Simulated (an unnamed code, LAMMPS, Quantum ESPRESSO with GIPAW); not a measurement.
# From 31P NMR to local structure in P2Si6Ca3Na6O23

The model is a phosphosilicate glass of 40 atoms, P2Si6Ca3Na6O23, relaxed by DFT. Its 31P parameters were calculated by GIPAW (PBE, shifts against 85 % H3PO4).

Simulated spectrum: 31P MAS at 25 kHz, 9.4 T (162.2 MHz), lines broadened by 4 ppm; rigid lattice, with dipolar and J couplings left out.

```csv
δ (ppm),intensity
152,0.00
141,0.00
131,0.00
120,0.01
110,0.00
99,0.00
89,0.00
78,0.00
68,0.00
58,0.00
47,0.00
37,0.00
26,0.00
16,0.01
5,0.54
4,1.00
-5,0.01
-16,0.01
-26,0.05
-30,0.93
-37,0.03
-47,0.00
-57,0.00
-68,0.00
-78,0.00
-89,0.00
-99,0.00
-110,0.00
-120,0.00
-131,0.00
-141,0.00
-152,0.00
-162,0.00
-172,0.00
-183,0.01
-193,0.00
-204,0.00
-213,0.00
```

Well-separated maxima, weaker and overlapping ones left out (ppm: height): 4: 1.00, -30: 0.93. Spinning sidebands lie 154 ppm apart.

```csv
line,δ_iso (ppm),span on the shift scale (ppm)
1,3.4,78.3
2,-30.9,141.1
```

Which structural unit stands behind each line?

In the model: Q1: line 1; Q3: line 2. The classes stand apart in shift.

```csv
atom,surroundings,further,mean bond (Å),bridge angle (°),δ_iso (ppm)
P1,Q1,next 1 Si,1.562,118,3.4
P2,Q3,next 3 Si,1.552,144,-30.9
```

The mean 31P shift falls with the number of bridging anions, by 17 ppm per bridge from Q1 to Q3, the order on which Qn assignments rest, though with so few atoms angles weigh in as well. A cell this small, quenched at 50 K/ps, samples local units but gives no reliable shares of them. The response used a single k-point, (¼, ¼, ¼). In tests on three oxide cells of about 25 atoms that left errors of 1 to 3.5 ppm on Si and Al, under 1 ppm on B, Li and H and 5 to 12 ppm on O (r.m.s., against a shifted 2×2×2 mesh); other nuclei were not tested. Spans missed by up to 10 ppm on Si and Al and by tens of ppm on O, so none are given for anions. The reference line of 31P has a scatter of 0.93 ppm.

Measured cost of this study's runs, whether or not they are used above (PBE, Na6Ca3Si6P2O23, 40 atoms, k-mesh 1×1×1, cutoff 70 Ry), all on 4 MPI ranks of Arm Neoverse V1, shared host:

| program | run | wall time |
| --- | --- | --- |
| Quantum ESPRESSO's pw.x | SCF | 5.8 min |
| Quantum ESPRESSO's gipaw.x | NMR shieldings | 52 min |

Each time is that of one step. Some steps read the files of earlier runs, which need not all be listed here.

[Logs are printed without paths, hosts, clocks, repeated set-up lines and the standing remarks that a program may print on its own settings, such as how far it seeks lower states.]

[Hosts, paths, dates, database ids (printed as entryN), source tags and the programs' standing remarks are cut or masked in the printed files.]

[Where a shifted k mesh is named, it is that of the shielding runs; field gradients and relaxations by the unnamed code can have run on the unshifted mesh.]

[This study's Quantum ESPRESSO runs used a patched development version (8.0dev).]
